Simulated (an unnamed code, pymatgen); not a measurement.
# What does Li4Lu look like in a diffractometer?

Space group I4/m (no. 87), a = 7.9288 Å, c = 3.4262 Å.

| site | atom | x | y | z |
| --- | --- | --- | --- | --- |
| 2a | Lu | 0 | 0 | 0 |
| 8h | Li | 0.8777 | 0.6742 | 1/2 |

The structure is made up (other elements in a known structure type) and was relaxed with DFT (PBE) in that symmetry; it need not be stable.

Q: Which lines appear with neutrons of λ = 1 Å between 0° and 50°, and how strong are they (lines of intensity 2 or more; isotropic B of 0.74 Å² (Lu) and 1.31 Å² (Li))?

```csv
2θ (°),d (Å),I,hkl
10.233,5.6065,100.0,110
14.491,3.9644,45.2,200
18.295,3.1451,44.0,101
20.549,2.8033,14.0,220
23.006,2.5073,8.1,310
23.416,2.4639,48.1,121
27.647,2.0927,19.9,301
29.221,1.9822,18.3,400
31.036,1.8688,16.1,330
31.349,1.8507,34.5,321
32.761,1.7729,7.9,240
34.694,1.6769,24.2,411
35.539,1.6383,15.4,112
37.078,1.5726,12.8,202
37.513,1.5550,8.9,510
40.004,1.4618,7.0,222
40.661,1.4391,7.2,"431, 501"
41.401,1.4145,4.9,312
43.148,1.3598,8.1,530
43.385,1.3527,20.8,251
45.382,1.2961,13.9,402
46.649,1.2628,13.1,332
47.010,1.2537,5.7,620
47.890,1.2320,7.0,242
48.461,1.2183,17.4,611
```

The strongest lines are 110 at 10.23°, 121 at 23.42° and 200 at 14.49°. These are simulated lines (pymatgen; kinematic powder neutron diffraction, constant wavelength, bound coherent scattering lengths of natural elements, Lorentz factor 1/(sin² θ cos θ), nuclear scattering alone). In this Laue class inequivalent planes fall at the same angle; a line is named by one strong member, which may differ between radiations.

Intensity goes as |F|² × multiplicity × Lorentz factor, with F = Σ b exp(−B s²) × Σ exp 2πi(hx + ky + lz) over the elements, s = sin θ/λ (b in fm):

| hkl | s (Å⁻¹) | Lu: b·T × phase sum | Li: b·T × phase sum | abs F | m | L | I |
| --- | --- | --- | --- | --- | --- | --- | --- |
| 110 | 0.089 | 7.17 × (2.00) | -1.88 × (-2.64) | 19.3 | 4 | 126.2 | 100.0 |
| 202 | 0.318 | 6.69 × (2.00) | -1.66 × (-2.18) | 17.0 | 8 | 10.4 | 12.8 |
| 200 | 0.126 | 7.13 × (2.00) | -1.86 × (-2.18) | 18.3 | 4 | 63.4 | 45.2 |

For 110, |F| is 66 % of what all atoms in phase would give; for 202 it is 64 %.

Wall times of the underlying runs (Li4Lu), all on 4 threads of Arm Neoverse N1, shared host:

| program | run | level | atoms | k-mesh | cutoff | wall time |
| --- | --- | --- | --- | --- | --- | --- |
| pymatgen | neutron powder pattern | – | – | – | – | 1.9 s |
| unnamed code | cell relaxation | PBE | 5 | 7×7×7 | 420 eV | 63 s |

[Logs are printed without paths, hosts, clocks, repeated set-up lines and the standing remarks that a program may print on its own settings, such as how far it seeks lower states.]

[A formula made up here can match a known compound.]
